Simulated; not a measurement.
# (SiC)2(GaN)1 [001] superlattice, started as zinc blende: from the cell to its phonons

Wanted: phonon frequencies of (SiC)2(GaN)1 [001] superlattice, started as zinc blende and what follows from them.

Calculated with an electronic-structure code; DFT PBE, scalar-relativistic, plane waves, PAW.

The structure was built from a prototype and need not be the compound's stable phase.

## Step 1: The starting structure

The structure is orthorhombic, space group Imm2 (No. 44). Conventional cell: a = 3.116 Å, b = 3.116 Å, c = 13.220 Å, α = 90.00°, β = 90.00°, γ = 90.00°. Nearest to C lie 4 Si at 1.91 Å. Nearest to C lie 2 Ga at 1.91 Å and 2 Si at 1.91 Å. Nearest to Ga lie 2 N at 1.91 Å and 2 C at 1.91 Å. Nearest to N lie 2 Ga at 1.91 Å and 2 Si at 1.91 Å. Si has 2 C at 1.91 Å and 2 N at 1.91 Å nearest. Nearest to Si lie 4 C at 1.91 Å. Farther neighbours and most contacts between anions are not listed.

Coordinates:

```
C Ga N Si
1.0
     2.20333    2.20333    0.00000
    -2.20333    2.20333    0.00000
     2.20333    0.00000    6.61000
C Ga N Si
2 1 1 2
Cartesian
  1.1017 1.1017 1.1017
  1.1017 3.3050 3.3050
  2.2033 2.2033 4.4067
  1.1017 1.1017 5.5083
  0.0000 0.0000 0.0000
  0.0000 2.2033 2.2033
```

## Step 2: Coarse relaxation

The start is far from rest, so a relaxation with loose tolerances brings it close first.

Input file input.yaml:

```yaml
crystal:
  lattice:
    - [2.20333, 2.20333, 0.0]
    - [-2.20333, 2.20333, 0.0]
    - [2.20333, 0.0, 6.61]
  atoms:
    - { symbol: C, position: [0.416667, 0.083333, 0.166667] }
    - { symbol: C, position: [0.75, 0.75, 0.5] }
    - { symbol: Ga, position: [0.666667, 0.333333, 0.666667] }
    - { symbol: "N", position: [0.083333, 0.416667, 0.833333] }
    - { symbol: Si, position: [0.0, 0.0, 0.0] }
    - { symbol: Si, position: [0.333333, 0.666667, 0.333333] }
kpoints:
  mp_grid: { grid: [6, 6, 6] }
hamiltonian:
  xc: pbe
scf:
  occupations: { method: gaussian, width: 0.1 }
output:
  forces: true
  stress: true
  eigenvalues: true
relax:
  adjacent_minimum: "off"
  f_tol: 0.05
  max_steps: 80
  cell: { stress_tol: 0.5 }
```

Run with:

```bash
$ dft run input.yaml --threads 8 --pin off --max-ram 14336MiB --backend cpu --events-out ev --progress --plain --runs-dir out
```

Numbers of over 12 decimals in the logs are rounded to 6 here.

Output:

```text
[...]
- [2.210897, 2.210897, 0]
    - [-2.211676, 2.211676, 0]
    - [2.211287, -0.000389326, 6.649086]
  atoms:
    - { symbol: C, position: [0.420042, 0.079958, 0.159915] }
    - { symbol: C, position: [0.757668, 0.742332, 0.484664] }
    - { symbol: Ga, position: [0.669723, 0.330277, 0.660554] }
    - { symbol: N, position: [0.070795, 0.429205, 0.858410] }
    - { symbol: Si, position: [-0.00291587, 0.00291587, 0.00583174] }
    - { symbol: Si, position: [0.334687, 0.665313, 0.330626] }
[key lines of the parts left out:]
SCF converged after 6 iterations
Free energy (F): -5941.965536 eV
Fermi energy:    10.838990 eV
P = ⅓ Tr σ = 0.0381 GPa (0.381 kbar)
```

Run time: 3 s. Hardware: 8 threads of AMD EPYC 9R45, shared host; peak memory 0.51 GiB; 20 s of CPU time.

The steps of the relaxation:

| step | energy less that of the first step (eV) | largest force component (eV/Å) | pressure (GPa) | volume (Å³) |
| --- | --- | --- | --- | --- |
| 1 | 0.0000 | 3.8000 | 3.72 | 64.18 |
| 2 | -0.3664 | 1.8441 | 0.56 | 64.81 |
| 3 | -0.4724 | 0.2007 | 0.42 | 64.89 |
| 4 | -0.4758 | 0.0779 | 0.07 | 65.00 |
| 5 | -0.4759 | 0.0759 | 0.00 | 65.02 |
| 6 | -0.4762 | 0.0128 | 0.00 | 65.03 |
| 7* | -0.4781 | 0.0127 | 0.04 | 65.03 |

Relaxation steps marked * repeat the geometry before them on a plane-wave basis chosen anew for their cell, so energy and pressure can jump there.

The run keeps the 4 symmetry operations that it works with, so distortions that break them were not tested.

| conventional cell, symmetrised | before | after | change |
| --- | --- | --- | --- |
| a (Å) | 3.116 | 3.127 | +0.3 % |
| b (Å) | 3.116 | 3.128 | +0.4 % |
| c (Å) | 13.220 | 13.298 | +0.6 % |
| volume (Å³/atom) | 10.70 | 10.84 | +1.3 % |

The atoms that moved most (Å, as changes of fractional coordinates times the final cell):

| atom | dx | dy | dz | length |
| --- | --- | --- | --- | --- |
| N4 | 0.000 | 0.000 | 0.167 | 0.167 |
| C2 | 0.000 | 0.000 | -0.102 | 0.102 |
| C1 | 0.000 | 0.000 | -0.045 | 0.045 |
| Ga3 | 0.000 | 0.000 | -0.041 | 0.041 |
| Si5 | 0.000 | 0.000 | 0.039 | 0.039 |
| Si6 | 0.000 | 0.000 | -0.018 | 0.018 |

Final coordinates:

```xyz
6
Lattice="2.2109 2.2109 0.0000 -2.2117 2.2117 0.0000 2.2113 -0.0004 6.6491" Properties=species:S:1:pos:R:3 pbc="T T T"
C     1.1054    1.1054    1.0633
C     1.1051    3.3167    3.2226
Ga    2.2109    2.2109    4.3921
N     1.1054    1.1054    5.7076
Si    0.0000    0.0000    0.0388
Si   -0.0004    2.2113    2.1984
```

A gap read on the k-mesh alone can miss the band edges.

Numbers from this step:

* pressure: 0.03813 GPa
* gap on the k-mesh: 1.036 eV
* volume per atom: 10.84 Å³
* direct gap on mesh: 1.512 eV

In this step the volume went from 10.70 to 10.84 Å³/atom.

## Step 3: Bringing the structure to rest

The cell and atoms are relaxed, since residual forces and stress would shift the frequencies.

Input file input.yaml:

```yaml
crystal:
  lattice:
    - [2.2108973466, 2.2108973466, 0.0]
    - [-2.2116759984, 2.2116759984, 0.0]
    - [2.2112866725, -0.0003893259, 6.6490863186]
  atoms:
    - { symbol: C, position: [0.4200424171, 0.0799575829, 0.1599151658] }
    - { symbol: C, position: [0.7576681038, 0.7423318962, 0.4846637923] }
    - { symbol: Ga, position: [0.6697231949, 0.3302768051, 0.6605536102] }
    - { symbol: "N", position: [0.0707952301, 0.4292047699, 0.8584095397] }
    - { symbol: Si, position: [-0.0029158683, 0.0029158683, 0.0058317366] }
    - { symbol: Si, position: [0.3346869223, 0.6653130777, 0.3306261554] }
kpoints:
  mp_grid: { grid: [8, 8, 8] }
hamiltonian:
  xc: pbe
scf:
  occupations: { method: gaussian, width: 0.02 }
output:
  forces: true
  stress: true
  eigenvalues: true
  write_density: true
  write_potential: true
  elf: true
  volumetric_format: npy
relax:
  adjacent_minimum: "off"
  f_tol: 0.005
  max_steps: 80
  cell: { stress_tol: 0.05 }
```

Output:

```text
[...]
Crystal: 6 atoms, lattice volume = 65.025 Å³
Basis set: ecut = 420 eV, 1275 PW (Γ), exchange–correlation on 48×48×96 points (8 copies of the dense FFT grid, shifted against one another)
Bands: 23, of which v1, the nominal top of the filled ones, is band 17 counted from 1 (16 counted from 0)
Symmetry: 4 space group operations
[...]
k-points: 95 of 512 (time reversal used)
[...]
SCF iter   1: F=—  HF=-5941.978452 eV  |F-HF|=—  |Δ(HF+E_count)|=         —  Δρ=3.78e-3  dr2=3.05e-2  ethr=1.77e-3  ⟨swp⟩=6.2  Hψ=11259  notcnv=0
[...]
SCF iter   6: F=-5941.972221 eV  HF=-5941.972221 eV  |F-HF|=3.52e-8  |Δ(HF+E_count)|=   6.70e-7  Δρ=1.05e-5  dr2=3.92e-8  ethr=2.94e-10  ⟨swp⟩=13.7  Hψ=16690  notcnv=0
SCF 1 converged in 6 iterations: F = -5941.972221 eV  dr2 = 3.92e-8
  Residual-converged pass: ⟨swp⟩=1.0  Hψ=2566  notcnv=0  max |occ|·‖R‖ = 7.1e-9 eV (tolerance 1.0e-8 eV)  dr2=3.92e-8  dr2_onsite=2.62e-8  max |Δocc| = 3.6e-304
[...]
relax step   1: F+E_penalty+E_count = -5941.97222135 eV  Δ(F+E_penalty+E_count) = +0.000e0 eV  max|allowed force component| = 1.264e-2 eV/Å  Δτ_max = 0.0000 Å  P = +0.042 GPa  Ω = 65.025 Å³  (6 SCF iters, dr2 threshold 1.00e-7 eV, accepted)
Crystal: 6 atoms, lattice volume = 65.032 Å³
[...]
SCF iter   6: F=-5941.972221 eV  HF=-5941.972221 eV  |F-HF|=1.00e-11  |Δ(HF+E_count)|=  5.09e-11  Δρ=1.65e-7  dr2=1.50e-11  ethr=1.00e-12  ⟨swp⟩=4.3  Hψ=11001  notcnv=0
SCF 2 converged in 6 iterations: F = -5941.972221 eV  dr2 = 1.50e-11
relax step   2: F+E_penalty+E_count = -5941.97222085 eV  Δ(F+E_penalty+E_count) = +5.059e-7 eV  max|allowed force component| = 5.549e-3 eV/Å  Δτ_max = 0.0002 Å  P = +0.020 GPa  Ω = 65.032 Å³  energy of the carried Pulay correction = -1.581e-5 eV  (6 SCF iters, accepted)
Crystal: 6 atoms, lattice volume = 65.037 Å³
[...]
SCF iter   6: F=-5941.972212 eV  HF=-5941.972212 eV  |F-HF|=3.64e-12  |Δ(HF+E_count)|=  1.82e-12  Δρ=6.99e-8  dr2=1.56e-12  ethr=1.00e-12  ⟨swp⟩=4.5  Hψ=9624  notcnv=0
SCF 3 converged in 6 iterations: F = -5941.972212 eV  dr2 = 1.56e-12
relax step   3: F+E_penalty+E_count = -5941.97221193 eV  Δ(F+E_penalty+E_count) = +8.916e-6 eV  max|allowed force component| = 1.090e-3 eV/Å  Δτ_max = 0.0002 Å  P = +0.004 GPa  Ω = 65.037 Å³  energy of the carried Pulay correction = -2.620e-5 eV  (6 SCF iters, accepted)
[...]
SCF iter   1: F=—  HF=-5941.972209 eV  |F-HF|=—  |Δ(HF+E_count)|=         —  Δρ=3.81e-5  dr2=2.01e-8  ethr=2.58e-7  ⟨swp⟩=3.0  Hψ=17457  notcnv=0
eigensolver tolerance schedule: the retry pair's looser diagonalisation over-reported the residual by 4359.78 of it (diagonalisation noise at 0.57 of the residual, at the tolerance the schedule requests for it); recorded, not acted on — ethr = c·dr2/N_el stays at c = 1.0e-1
SCF iter   2: F=—  HF=-5941.972226 eV  |F-HF|=—  |Δ(HF+E_count)|=   1.71e-5  Δρ=1.91e-5  dr2=5.26e-9  ethr=5.91e-11  ⟨swp⟩=2.4  Hψ=3982  notcnv=0
[...]
SCF iter   8: F=-5941.972228 eV  HF=-5941.972228 eV  |F-HF|=9.09e-13  |Δ(HF+E_count)|=  2.73e-12  Δρ=1.91e-9  dr2=1.60e-15  ethr=1.00e-12  ⟨swp⟩=3.0  Hψ=7347  notcnv=0
SCF 4 converged in 8 iterations: F = -5941.972228 eV  dr2 = 1.60e-15
relax step   4: F+E_penalty+E_count = -5941.97222773 eV  Δ(F+E_penalty+E_count) = -1.580e-5 eV  max|allowed force component| = 1.098e-3 eV/Å  Δτ_max = 0.0000 Å  P = +0.005 GPa  Ω = 65.037 Å³  stress off target by 9.45e-3 GPa  SCF on the basis re-selected at this cell (its energy is not comparable with the rows above)  (8 SCF iters)
[...]
SCF converged after 8 iterations
Free energy (F): -5941.972228 eV
[...]
Internal energy: -5941.972228 eV  (E = F + TS)
E sigma→0 (E₀):  -5941.972228 eV
Fermi energy:    10.830380 eV
[...]
--- Forces (eV/Å), atoms counted from 1 ---
  atom   1  C      0.00000000     0.00000000     0.00109768
  atom   2  C      0.00000000     0.00000000    -0.00089510
  atom   3  Ga     0.00000000     0.00000000     0.00053979
  atom   4  N      0.00000000     0.00000000    -0.00098785
  atom   5  Si     0.00000000     0.00000000     0.00017651
  atom   6  Si     0.00000000     0.00000000     0.00006900
  max |Σ_I F_I| component: 3.87e-8 eV/Å
--- Stress (GPa, compression-positive) ---
        0.008324       0.001123      -0.000000
        0.001123       0.008324      -0.000000
       -0.000000      -0.000000      -0.001258
  P = ⅓ Tr σ = 0.0051 GPa (0.051 kbar)
--- Band table (eV; the first three rows and the last of 95) ---
  k-point 0: bands = [... 13 lower, 7.5795, 9.1030, 9.3319, 10.1641, 11.8233, 12.8259, 14.1703, 14.7772, ... 2 higher]
  k-point 1: bands = [... 13 lower, 7.6154, 8.9407, 9.2621, 10.1183, 11.7104, 13.0843, 14.1796, 14.8319, ... 2 higher]
  k-point 2: bands = [... 13 lower, 7.7059, 8.5303, 9.0688, 10.0045, 11.5275, 13.6295, 14.1722, 15.0391, ... 2 higher]
  k-point 94: bands = [... 13 lower, 5.7408, 5.8448, 6.5942, 6.7414, 11.9720, 12.3524, 14.7473, 15.0611, ... 2 higher]
--- Relaxed structure (3 steps of the walk, 3 accepted, 1 SCFs on fresh bases) ---
[...]
cell:  # Å, volume = 65.0372 Å³
    - [2.210646, 2.210646, 0]
    - [-2.211299, 2.211299, 0.0]
    - [2.210973, -0.000326586, 6.652200]
  atoms:
    - { symbol: C, position: [0.420020, 0.079980, 0.159959] }
    - { symbol: C, position: [0.757686, 0.742314, 0.484629] }
    - { symbol: Ga, position: [0.669701, 0.330299, 0.660597] }
    - { symbol: N, position: [0.070807, 0.429193, 0.858386] }
    - { symbol: Si, position: [-0.0029147, 0.0029147, 0.00582941] }
    - { symbol: Si, position: [0.334700, 0.665300, 0.330600] }
```

Wall time 3.1 s (8 threads); peak memory 0.57 GiB; 22 s of CPU time.

Little changed from the start: no atom moved by 0.005 Å and no cell edge by 0.1 %.

This step gave:

```
pressure           : 0.005130 GPa
gap on the k-mesh  : 1.033 eV
direct gap on mesh : 1.510 eV
```

Valence density in the ac plane of the conventional cell at fractional y = 0.000, with atoms of C and Ga and N and Si within 0.2 Å of it. It is the smooth field of the valence electrons, not physical close to the nuclei.

Ten steps, logarithmic in the rise over the least value, from '0' (0 e/Å³) to '9' (26 e/Å³), each cell a mean:
```
44321000001234
55432100012355
44322223222344
11123699853211
00013689852100
00001222211000
00000000000000
00000000000000
22210000001122
44322110112334
44332211123344
22222100012222
00111100011110
00000011100000
00000000000000
00000000000000
22110000001122
44321100112234
44332211122344
22222100112222
01111100011111
00001111110000
00000000000000
11100000000011
```
Columns run along a (3.1 Å), rows up along c (13.3 Å), edges of the conventional cell, whose origin can differ from the input's. Atoms in or near the plane, at fractional coordinates: C at (0.00, 0.58), C at (0.00, 0.24), Ga at (0.50, 0.83), N at (0.00, 0.93), Si at (0.50, 0.50), Si at (0.50, 0.17).

Electrostatic potential energy in the ac plane of the conventional cell at fractional y = 0.000, with atoms of C and Ga and N and Si within 0.2 Å of it. With pseudopotentials it is smooth inside the atoms' cores, unlike the true potential.

Ten even steps from '0' (-54 eV) to '9' (13 eV), each cell a mean:
```
56899999999975
00479999999720
45788777778865
99876666666899
99876666666899
99998877788999
99999999999999
99999999999999
88999999999998
01589999999731
12577655578742
88874100025788
99875311246899
99998877788999
99999999999999
99999999999999
88999999999998
12589999999742
12578765678741
88875200135888
99975211136899
99998877788999
99999999999999
99999999999999
```
Columns run along a (3.1 Å; values clipped at the 3rd and 97th percentile), rows up along c (13.3 Å), edges of the conventional cell, whose origin can differ from the input's. Atoms in or near the plane, at fractional coordinates: C at (0.00, 0.58), C at (0.00, 0.24), Ga at (0.50, 0.83), N at (0.00, 0.93), Si at (0.50, 0.50), Si at (0.50, 0.17).

ELF in the ac plane of the conventional cell at fractional y = 0.000, with atoms of C and Ga and N and Si within 0.2 Å of it. It is the smooth field of the valence electrons, not physical close to the nuclei.

Ten even steps from '0' (0.02) to '9' (0.89), each cell a mean:
```
78764100024688
24887311257874
88874211135788
54321000011245
01122100012211
00112222222100
00000111110000
33210000000123
87642100013577
34777532367764
46899853699975
88997433358998
34442111123444
00011222221100
00000000000000
43210000001234
77653100024577
34676432357764
35899853689974
78998532368998
34443112123444
00112344332100
00000111110000
44210000000134
```
Columns run along a (3.1 Å), rows up along c (13.3 Å), edges of the conventional cell, whose origin can differ from the input's. Atoms in or near the plane, at fractional coordinates: C at (0.00, 0.58), C at (0.00, 0.24), Ga at (0.50, 0.83), N at (0.00, 0.93), Si at (0.50, 0.50), Si at (0.50, 0.17).

In this step the volume went from 10.84 to 10.84 Å³/atom.

## Step 4: Relaxing to small forces for the phonons

Phonons need a cell at rest on their own settings, so the relaxation is repeated with tight tolerances on forces and stress on the k mesh and occupations of the first response run.

Input file input.yaml:

```yaml
crystal:
  lattice:
    - [2.2106462736, 2.2106462736, 0.0]
    - [-2.211299445, 2.211299445, 0.0]
    - [2.2109728593, -0.0003265857, 6.6521996763]
  atoms:
    - { symbol: C, position: [0.4200203842, 0.0799796158, 0.1599592315] }
    - { symbol: C, position: [0.7576856584, 0.7423143416, 0.4846286832] }
    - { symbol: Ga, position: [0.6697012792, 0.3302987208, 0.6605974415] }
    - { symbol: "N", position: [0.0708071544, 0.4291928456, 0.8583856912] }
    - { symbol: Si, position: [-0.0029147034, 0.0029147034, 0.0058294068] }
    - { symbol: Si, position: [0.3347002272, 0.6652997728, 0.3305995456] }
kpoints:
  mp_grid: { grid: [8, 8, 8] }
hamiltonian:
  xc: pbe
scf:
  occupations: { method: fixed }
output:
  forces: true
  stress: true
  eigenvalues: true
relax:
  adjacent_minimum: "off"
  f_tol: 0.001
  max_steps: 60
  cell: { stress_tol: 0.01 }
```

Output:

```text
[...]
Crystal: 6 atoms, lattice volume = 65.037 Å³
Basis set: ecut = 420 eV, 1275 PW (Γ), exchange–correlation on 48×48×96 points (8 copies of the dense FFT grid, shifted against one another)
Bands: 23, of which v1, the nominal top of the filled ones, is band 17 counted from 1 (16 counted from 0)
Symmetry: 4 space group operations
[...]
k-points: 95 of 512 (time reversal used)
[...]
- [2.210715, 2.210715, 0]
    - [-2.211338, 2.211338, 0]
    - [2.211026, -0.000311253, 6.652051]
  atoms:
    - { symbol: C, position: [0.420017, 0.079983, 0.159966] }
    - { symbol: C, position: [0.757689, 0.742311, 0.484623] }
    - { symbol: Ga, position: [0.669702, 0.330298, 0.660597] }
    - { symbol: N, position: [0.070810, 0.429190, 0.858380] }
    - { symbol: Si, position: [-0.00291608, 0.00291608, 0.00583217] }
    - { symbol: Si, position: [0.334699, 0.665301, 0.330602] }
[key lines of the parts left out:]
SCF converged after 6 iterations
Free energy (F): -5941.972228 eV
Fermi energy:    10.313054 eV
P = ⅓ Tr σ = -0.0004 GPa (-0.004 kbar)
```

The job ended after 3.6 s (8 threads; peak memory 0.57 GiB).

Little changed from the start: no atom moved by 0.005 Å and no cell edge by 0.1 %.

This step gave:

```yaml
pressure: -3.65e-4 GPa
```

The largest force component left is 0.24 meV/Å and the pressure is 0.000 GPa, within the tolerances set. The cell now holds 10.84 Å³/atom.

(Part 1 of 3 ends here.)

[Logs are printed without paths, hosts, clocks, repeated set-up lines and the standing remarks that a program may print on its own settings, such as how far it seeks lower states.]

[Hosts, paths, dates, database ids (printed as entryN), source tags and the programs' standing remarks are cut or masked in the printed files.]
